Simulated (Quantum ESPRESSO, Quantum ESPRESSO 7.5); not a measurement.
## 1T-SnSSe, 2 layers, AA stacking: a series in the field along the normal

Aim: how the results for 1T-SnSSe, 2 layers, AA stacking change with the field along the normal.

Program: Quantum ESPRESSO 7.5. Level of theory: plane-wave DFT, PBE, GBRV ultrasoft pseudopotentials (geometry by pw.x at PBE-D3(BJ), GBRV ultrasoft). Results are calculated unless marked as measured.

**1. Starting point**

The cell holds 6 atoms: 2 Se, 2 Sn and 2 S. Cell: a = 3.785 Å, b = 3.785 Å, c = 24.296 Å, α = 90.0°, β = 90.0°, γ = 120.0°. It derives from SnSSe. Vacuum lies along c.

Set-up: Cell and atoms are relaxed without a field with a D3(BJ) correction and then held. Sawtooth field with dipole correction, 17 Å of vacuum in the starting cell, Fermi-Dirac smearing of 0.002 Ry; bands along a path at each field.

Members -0.05, 0.1, -0.1, 0.2, -0.2, 0.3 and -0.3 took the same steps and show in the table alone.

This sheet is a model structure: its symmetry is held, and its stability is not tested here.

**2. Variable-cell relaxation of the reference**

What the set-up leaves free in this member is relaxed.

ref.relax.in reads:

```
&control
  prefix = 'ref.relax'
  outdir = './out'
  pseudo_dir = './pseudo'
  nstep = 80
  forc_conv_thr = 0.0004
  calculation = 'vc-relax'
  etot_conv_thr = 1e-06
/
&system
  ibrav = 0
  nat = 6
  ntyp = 3
  ecutwfc = 50
  ecutrho = 250
  vdw_corr = 'grimme-d3'
  dftd3_version = 4
  occupations = 'smearing'
  smearing = 'fd'
  degauss = 0.004
/
&electrons
  conv_thr = 1e-09
  mixing_beta = 0.4
  electron_maxstep = 120
  mixing_mode = 'plain'
/
&ions
/
&cell
  cell_dofree = '2Dxy'
  press_conv_thr = 0.3
/
ATOMIC_SPECIES
  Se  78.9710  se_pbe_v1.uspp.F.UPF
  Sn  118.7100  sn_pbe_v1.4.uspp.F.UPF
  S   32.0600  s_pbe_v1.4.uspp.F.UPF
CELL_PARAMETERS angstrom
  3.78500000000000 0.00000000000000 0.00000000000000
  -1.89250000000000 3.27790615332410 0.00000000000000
  0.00000000000000 0.00000000000000 24.29574204000719
ATOMIC_POSITIONS crystal
  Se  0.666666666700 0.333333333300 0.349855542012
  Sn  0.000000000000 0.000000000000 0.397330685069
  S   0.333333333300 0.666666666700 0.434144839151
  Se  0.666666666700 0.333333333300 0.565855160849
  Sn  0.000000000000 0.000000000000 0.613330303906
  S   0.333333333300 0.666666666700 0.650144457988
K_POINTS automatic
  12 12 1 0 0 0
```

On the command line:

```sh
> OMP_NUM_THREADS=1 mpirun -n 4 pw.x -nk 4 -in ref.relax.in > ref.relax.out
```

What it wrote:

```text
Program PWSCF v.7.5 starts
[citation notice left out]

     Parallel version (MPI & OpenMP), running on       4 processor cores
     Number of MPI processes:                 4
     Threads/MPI process:                     1

     MPI processes distributed on     1 nodes
[...]
Current dimensions of program PWSCF are:
     Max number of different atomic species (ntypx) = 10
     Max number of k-points (npk) =  40000
     Max angular momentum in pseudopotentials (lmaxx) =  4
     Message from routine setup:
     using ibrav=0 with symmetry is DISCOURAGED, use correct ibrav instead

     K-points division:     npool     =       4
     Subspace diagonalization in iterative solution of the eigenvalue problem:
     a serial algorithm will be used

     G-vector sticks info
     --------------------
     sticks:   dense  smooth     PW     G-vecs:    dense   smooth      PW
     Sum         871     703    199               135441    97017   15321

     Using Slab Decomposition

     bravais-lattice index     =            0
     lattice parameter (alat)  =       7.1526  a.u.
     unit-cell volume          =    2034.1790 (a.u.)^3
     number of atoms/cell      =            6
     number of atomic types    =            3
     number of electrons       =        52.00
     number of Kohn-Sham states=           31
     kinetic-energy cutoff     =      50.0000  Ry
     charge density cutoff     =     250.0000  Ry
     scf convergence threshold =      1.0E-09
     mixing beta               =       0.4000
     number of iterations used =            8  plain     mixing
     energy convergence thresh.=      1.0E-06
     force convergence thresh. =      4.0E-04
     press convergence thresh. =      3.0E-01
     Exchange-correlation=  SLA  PW   PBX  PBC
                           (   1   4   3   4   0   0   0)
     nstep                     =           80

     celldm(1)=   7.152613  celldm(2)=   0.000000  celldm(3)=   0.000000
     celldm(4)=   0.000000  celldm(5)=   0.000000  celldm(6)=   0.000000

     crystal axes: (cart. coord. in units of alat)
               a(1) = (   1.000000   0.000000   0.000000 )
               a(2) = (  -0.500000   0.866025   0.000000 )
               a(3) = (   0.000000   0.000000   6.418954 )

     reciprocal axes: (cart. coord. in units 2 pi/alat)
               b(1) = (  1.000000  0.577350 -0.000000 )
               b(2) = (  0.000000  1.154701  0.000000 )
               b(3) = (  0.000000 -0.000000  0.155789 )

     PseudoPot. # 1 for Se read from file:
     ./pseudo/se_pbe_v1.uspp.F.UPF
     Pseudo is Ultrasoft + core correction, Zval =  6.0
     Generated by new atomic code, or converted to UPF format
     Using radial grid of  877 points,  6 beta functions with:
                l(1) =   0
                l(2) =   0
                l(3) =   1
                l(4) =   1
                l(5) =   2
                l(6) =   2
     Q(r) pseudized with  8 coefficients,  rinner =    1.300   1.300   1.300
                                                       1.300   1.300

     PseudoPot. # 2 for Sn read from file:
     ./pseudo/sn_pbe_v1.4.uspp.F.UPF
     Pseudo is Ultrasoft + core correction, Zval = 14.0
     Generated by new atomic code, or converted to UPF format
     Using radial grid of  891 points,  6 beta functions with:
                l(1) =   0
                l(2) =   0
                l(3) =   1
                l(4) =   1
                l(5) =   2
                l(6) =   2
     Q(r) pseudized with  8 coefficients,  rinner =    1.350   1.350   1.350
                                                       1.350   1.350

     PseudoPot. # 3 for S  read from file:
     ./pseudo/s_pbe_v1.4.uspp.F.UPF
     Pseudo is Ultrasoft + core correction, Zval =  6.0
     Generated by new atomic code, or converted to UPF format
     Using radial grid of  907 points,  6 beta functions with:
                l(1) =   0
                l(2) =   0
                l(3) =   1
                l(4) =   1
                l(5) =   2
                l(6) =   2
     Q(r) pseudized with  8 coefficients,  rinner =    1.300   1.300   1.300
                                                       1.300   1.300

     atomic species   valence    mass     pseudopotential
     Se                6.00    78.97100     Se( 1.00)
     Sn               14.00   118.71000     Sn( 1.00)
     S                 6.00    32.06000     S ( 1.00)

      6 Sym. Ops. (no inversion) found

   Cartesian axes

     site n.     atom                  positions (alat units)
         1        Se     tau(   1) = (   0.5000000   0.2886751   2.2457067  )
         2        Sn     tau(   2) = (   0.0000000   0.0000000   2.5504475  )
         3        S      tau(   3) = (  -0.0000000   0.5773503   2.7867559  )
         4        Se     tau(   4) = (   0.5000000   0.2886751   3.6321984  )
         5        Sn     tau(   5) = (   0.0000000   0.0000000   3.9369392  )
         6        S      tau(   6) = (  -0.0000000   0.5773503   4.1732476  )

     --------------------------------------------
     DFT-D3 Dispersion Correction (3-body terms):
     --------------------------------------------
       Reference C6 values for interpolation:

         atom   Coordination number   C6
         S          0.000           268.01
         S          0.995           261.99
         S          1.990           251.62
         Se         0.000           427.35
         Se         0.990           427.57
         Se         1.981           421.05
         Sn         0.000          1255.14
         Sn         0.951          1084.09
         Sn         1.950          1010.83
         Sn         2.926           818.29
         Sn         3.912           672.20

       Values used:

         atom   Coordination number  R0_AB[au]  C6      C8
         Se         4.029            3.332    421.05  29958.36
         Sn         6.868            3.957    672.20  84369.06
         S          3.984            3.128    251.62  12327.25
         Se         4.089            3.332    421.05  29958.36
         Sn         6.857            3.957    672.20  84369.06
         S          3.936            3.128    251.62  12327.25

         Molecular C6 ( Ry / a.u.^6 ) =     15514.30

     number of k points=    19  Fermi-Dirac smearing, width (Ry)=  0.0040
                       cart. coord. in units 2pi/alat
        k(    1) = (   0.0000000   0.0000000   0.0000000), wk =   0.0138889
        k(    2) = (   0.0000000   0.0962250   0.0000000), wk =   0.0833333
        k(    3) = (   0.0000000   0.1924501   0.0000000), wk =   0.0833333
[...]
Cell gradient error     =      4.6E+00 kbar

     number of scf cycles    =   3
     number of bfgs steps    =   2

     enthalpy           old  =    -453.9728495020 Ry
     enthalpy           new  =    -454.0806530425 Ry

     CASE: enthalpy          _new < enthalpy          _old

     new trust radius        =       0.2241069129 bohr
     new conv_thr            =       0.0000000010 Ry

     new unit-cell volume =   2267.08434 a.u.^3 (   335.94724 Ang^3 )
     density =      2.27115 g/cm^3

CELL_PARAMETERS (angstrom)
   3.995812838   0.000000000   0.000000000
  -1.997906419   3.460475427   0.000000000
   0.000000000   0.000000000  24.295742040

ATOMIC_POSITIONS (crystal)
Se               0.6666666667        0.3333333333        0.3363119120
Sn              -0.0000000000       -0.0000000000        0.3964362386
S                0.3333333333        0.6666666667        0.4487274556
Se               0.6666666667        0.3333333333        0.5522440286
Sn              -0.0000000000       -0.0000000000        0.6122752026
S                0.3333333333        0.6666666667        0.6646661517

[...]
NEW-OLD atomic charge density approx. for the potential
     New effective cutoffs (rho, wfc):  248.61   49.83

     negative rho (up, down):  5.804E-04 0.000E+00

     total cpu time spent up to now is      243.3 secs

     per-process dynamical memory:   147.0 Mb

[...]
!    total energy              =    -454.11652312 Ry
[...]
Total force =     0.053687     Total SCF correction =     0.000042
[...]
number of bfgs steps    =   3
[...]
new trust radius        =       0.1157205199 bohr
[...]
!    total energy              =    -454.12483432 Ry
[...]
Total force =     0.020554     Total SCF correction =     0.000112
[...]
number of bfgs steps    =   4
[...]
new trust radius        =       0.1030303832 bohr
[...]
!    total energy              =    -454.13217384 Ry
[...]
Total force =     0.006443     Total SCF correction =     0.000020
[...]
number of bfgs steps    =   5
[...]
new trust radius        =       0.1133334215 bohr
[...]
!    total energy              =    -454.16311763 Ry
[...]
Total force =     0.006181     Total SCF correction =     0.000058
[...]
number of bfgs steps    =  18
[...]
new trust radius        =       0.0078240436 bohr
[...]
Self-consistent Calculation

     iteration #  1     ecut=    50.00 Ry     beta= 0.40
     Davidson diagonalization with overlap
     ethr =  1.00E-06,  avg # of iterations =  4.4

     Threshold (ethr) on eigenvalues was too large:
     Diagonalizing with lowered threshold

     Davidson diagonalization with overlap
     ethr =  6.93E-08,  avg # of iterations =  4.3

     negative rho (up, down):  2.651E-04 0.000E+00

     total cpu time spent up to now is     1575.8 secs

     total energy              =    -454.16315743 Ry
     estimated scf accuracy    <       0.00003484 Ry

[...]
iteration # 10     ecut=    50.00 Ry     beta= 0.40
[...]
negative rho (up, down):  2.655E-04 0.000E+00

[...]
End of self-consistent calculation

          k = 0.0000 0.0000 0.0000 ( 11995 PWs)   bands (ev):

   -21.0766 -21.0766 -21.0372 -21.0197 -21.0197 -20.8956 -20.8956 -20.8555
   -20.8386 -20.8386 -13.6244 -13.3834 -12.1350 -11.8463  -5.6525  -5.0815
    -1.5539  -0.8391  -0.8391  -0.5947  -0.5947  -0.5256   0.1428   0.1428
     0.3271   0.3271   1.7574   2.5154   3.4775   3.7473   4.9486

          k =-0.0000 0.0977 0.0000 ( 12056 PWs)   bands (ev):

   -21.0800 -21.0734 -21.0349 -21.0222 -21.0197 -20.8988 -20.8924 -20.8533
   -20.8412 -20.8387 -13.5520 -13.3113 -12.0809 -11.7951  -5.6420  -5.1154
    -1.6049  -1.2805  -1.0850  -0.9912  -0.7457  -0.5314  -0.3006  -0.0552
     0.1202   0.3149   2.1772   2.6667   3.9109   4.1471   4.8620

          k =-0.0000 0.1953 0.0000 ( 12106 PWs)   bands (ev):

   -21.0898 -21.0647 -21.0310 -21.0254 -21.0191 -20.9083 -20.8835 -20.8498
   -20.8443 -20.8382 -13.3391 -13.0999 -11.9302 -11.6537  -5.6535  -5.2577
    -2.4127  -2.0403  -1.4412  -1.3448  -1.1483  -1.0961  -0.9625  -0.2550
     0.0310   0.2519   2.4454   2.7279   4.2152   4.5852   5.2698

          k =-0.0000 0.2930 0.0000 ( 12114 PWs)   bands (ev):

   -21.1047 -21.0550 -21.0377 -21.0158 -21.0155 -20.9227 -20.8735 -20.8568
   -20.8350 -20.8345 -13.0018 -12.7659 -11.7202 -11.4610  -5.8368  -5.5824
    -3.3346  -2.9238  -2.0494  -1.7410  -1.6784  -1.4897  -1.0485  -0.2896
    -0.1104   0.1386   2.0062   2.4074   4.3761   4.7879   5.8253

          k =-0.0000 0.3906 0.0000 ( 12150 PWs)   bands (ev):

   -21.1208 -21.0495 -21.0447 -21.0078 -21.0049 -20.9384 -20.8677 -20.8639
   -20.8278 -20.8237 -12.5775 -12.3478 -11.5208 -11.2866  -6.3019  -6.0705
    -3.9837  -3.6157  -2.5110  -2.0773  -1.9531  -1.8247  -0.8969  -0.4046
    -0.2537   0.0167   1.5218   1.8734   4.4264   4.7184   5.6878

          k =-0.0000 0.4883 0.0000 ( 12158 PWs)   bands (ev):

   -21.1328 -21.0494 -21.0478 -20.9999 -20.9967 -20.9502 -20.8686 -20.8659
   -20.8200 -20.8156 -12.1486 -11.9293 -11.4279 -11.2177  -6.7811  -6.5530
    -4.4135  -4.0693  -2.5960  -2.2975  -2.0444  -1.9948  -0.8391  -0.5448
    -0.3560  -0.0729   1.1888   1.4889   4.3386   4.6000   5.4713

[...]
the Fermi energy is     0.7188 ev

!    total energy              =    -454.16317423 Ry
     estimated scf accuracy    <          4.9E-11 Ry
     smearing contrib. (-TS)   =      -0.00000619 Ry
     internal energy E=F+TS    =    -454.16316804 Ry

     The total energy is F=E-TS. E is the sum of the following terms:
     one-electron contribution =   -1942.78794041 Ry
     hartree contribution      =     989.19983868 Ry
     xc contribution           =    -162.43129341 Ry
     ewald contribution        =     661.98155571 Ry
     DFT-D3 Dispersion         =      -0.12532862 Ry

     convergence has been achieved in  10 iterations

     negative rho (up, down):  2.655E-04 0.000E+00

     Forces acting on atoms (cartesian axes, Ry/au):

     atom    1 type  1   force =     0.00000000    0.00000000   -0.00204656
     atom    2 type  2   force =     0.00000000    0.00000000    0.00141920
     atom    3 type  3   force =    -0.00000000    0.00000000    0.00077050
     atom    4 type  1   force =    -0.00000000    0.00000000    0.00201439
     atom    5 type  2   force =     0.00000000    0.00000000   -0.00037169
     atom    6 type  3   force =     0.00000000   -0.00000000   -0.00178584

     Total force =     0.003766     Total SCF correction =     0.000045

     Computing stress (Cartesian axis) and pressure

     negative rho (up, down):  2.655E-04 0.000E+00
          total   stress  (Ry/bohr**3)                   (kbar)     P=       -1.60
  -0.00000045  -0.00000000   0.00000000           -0.07       -0.00        0.00
   0.00000000  -0.00000045   0.00000000            0.00       -0.07        0.00
   0.00000000   0.00000000  -0.00003167            0.00        0.00       -4.66

     Energy error            =      5.7E-05 Ry
     Gradient error          =      2.0E-03 Ry/Bohr
     Cell gradient error     =      6.6E-02 kbar

     number of scf cycles    =  20
     number of bfgs steps    =  19

     enthalpy           old  =    -454.1631176252 Ry
     enthalpy           new  =    -454.1631742264 Ry

     CASE: enthalpy          _new < enthalpy          _old

     new trust radius        =       0.0172128959 bohr
     new conv_thr            =            5.1E-11 Ry

     new unit-cell volume =   1975.20362 a.u.^3 (   292.69498 Ang^3 )
     density =      2.60677 g/cm^3

CELL_PARAMETERS (angstrom)
   3.729728642   0.000000000   0.000
```

Elapsed: 33 min, on 4 MPI ranks of Arm Neoverse V1, shared host; peak memory 1.2 GiB; 2.2 h of CPU time.

Step by step (22 of 25):

| step | energy less that of the first step (eV) | largest force (eV/Å) | volume (Å³) |
| --- | --- | --- | --- |
| 1 | 0.0000 | 5.1997 | 301.43 |
| 2 | -2.7021 | 3.3353 | 316.66 |
| 3 | -4.1688 | 1.8631 | 329.53 |
| 4 | -4.6569 | 0.8019 | 335.95 |
| 6 | -4.8698 | 0.1021 | 330.93 |
| 7 | -4.9756 | 0.3789 | 323.04 |
| 8 | -5.0895 | 0.5617 | 311.38 |
| 9 | -5.1549 | 0.4224 | 299.38 |
| 10 | -5.1640 | 0.2157 | 299.65 |
| 11 | -5.1682 | 0.2010 | 300.16 |
| 12 | -5.1739 | 0.2329 | 300.27 |
| 14 | -5.2011 | 0.4470 | 299.55 |
| 15 | -5.2239 | 0.5305 | 298.42 |
| 16 | -5.2518 | 0.5459 | 296.66 |
| 17 | -5.2798 | 0.4076 | 294.13 |
| 18 | -5.2889 | 0.1959 | 292.96 |
| 19 | -5.2908 | 0.0904 | 292.68 |
| 20 | -5.2916 | 0.0526 | 292.67 |
| 22 | -5.2920 | 0.0223 | 292.72 |
| 23 | -5.2920 | 0.0058 | 292.72 |
| 24 | -5.2920 | 0.0014 | 292.72 |
| 25 | -5.2694 | 0.0014 | 292.72 |

| cell as run | before | after | change |
| --- | --- | --- | --- |
| a (Å) | 3.785 | 3.730 | -1.5 % |
| b (Å) | 3.785 | 3.730 | -1.5 % |

The atoms that moved most (Å, along periodic axes as changes of fractional coordinates times the final cell, across vacuum about the mean position):

| atom | dx | dy | dz | length |
| --- | --- | --- | --- | --- |
| S6 | 0.000 | 0.000 | 0.904 | 0.904 |
| Se1 | 0.000 | 0.000 | -0.870 | 0.870 |
| Sn2 | 0.000 | 0.000 | -0.399 | 0.399 |
| Sn5 | 0.000 | 0.000 | 0.329 | 0.329 |
| S3 | 0.000 | 0.000 | 0.176 | 0.176 |
| Se4 | 0.000 | 0.000 | -0.141 | 0.141 |

 The last row is no step: it is a fresh SCF in the final cell with a new plane-wave basis, +23 meV from the row before, a sign that the cell is biased by the basis (Pulay stress).

This step gave:

| Item | Value |
| --- | --- |
| free energy | -6179.1826 eV |
| Fermi energy | 0.7101 eV |

[end of part 1 of 4]

[Logs are printed without paths, hosts, clocks, repeated set-up lines and the standing remarks that a program may print on its own settings, such as how far it seeks lower states.]

[Hosts, paths, dates, database ids (printed as entryN), source tags and the programs' standing remarks are cut or masked in the printed files.]

[Maps of the electrostatic potential energy from the unnamed code leave out the sawtooth potential of an applied field or a dipole correction, so their vacuum need not be flat; planar profiles and work functions include it.]
